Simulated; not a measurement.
## Simulated STM of Cr monolayer on Mg(0001), started antiferromagnetic

The cell holds 10 atoms: 8 Mg and 2 Cr. Cell: a = 6.420 Å, b = 3.210 Å, c = 27.404 Å, α = 90.0°, β = 90.0°, γ = 60.0°. Vacuum lies along c.

| Property | Result |
| --- | --- |
| method | plane-wave DFT, PBE, built-in PAW; Tersoff-Hamann images (and 1 further level or step) |
| program | unnamed code |
| settings of one run | cutoff 420 eV, 12×24×1 k-mesh, Fermi-Dirac occupations, smearing width 0.05 eV, collinear spin, surface Cr monolayer on Mg(0001), started antiferromagnetic, biases (-0.2, -0.7, -1.5, 0.2, 0.7, 1.5) V, heights (3.5) Å, starting moments 0 0 0 0 0 0 0 0 3 -3 μB |
| cost | 4 runs, 4.8 min in all on 4 threads of Intel Xeon Platinum 8488C (Sapphire Rapids), shared host (the runs of this entry) |
| notes | The run is spin-polarised, with a total moment of 0.00 μB a cell (absolute 9.12). The program’s warnings: published levels not confirmed and xc potential rough in thin density. The in-plane cell was held at the value typed in, not relaxed. |
| work function | 4.10 eV |
| filled states, sample bias -0.2 V, setpoint the mean density at 3.5 Å | corrugation 0.039 Å, highest over Cr |
| filled states, sample bias -0.7 V, setpoint the mean density at 3.5 Å | corrugation 0.029 Å, highest over Cr |
| filled states, sample bias -1.5 V, setpoint the mean density at 3.5 Å | corrugation 0.018 Å, highest over Cr |
| empty states, sample bias +0.2 V, setpoint the mean density at 3.5 Å | corrugation 0.044 Å, highest over Cr |
| empty states, sample bias +0.7 V, setpoint the mean density at 3.5 Å | corrugation 0.039 Å, highest over Cr |
| empty states, sample bias +1.5 V, setpoint the mean density at 3.5 Å | corrugation 0.031 Å, highest over Cr |

The bright spots lie over Cr in the filled states and over Cr in the empty states, with corrugations from 0.018 to 0.044 Å. Between 3 and 5 Å the density falls as exp(−2κz) with κ from 0.92 to 1.10 Å⁻¹, so the current drops by a factor of 6.3 to 9.1 per ångström.

[Hosts, paths, dates, database ids (printed as entryN), source tags and the programs' standing remarks are cut or masked in the printed files.]
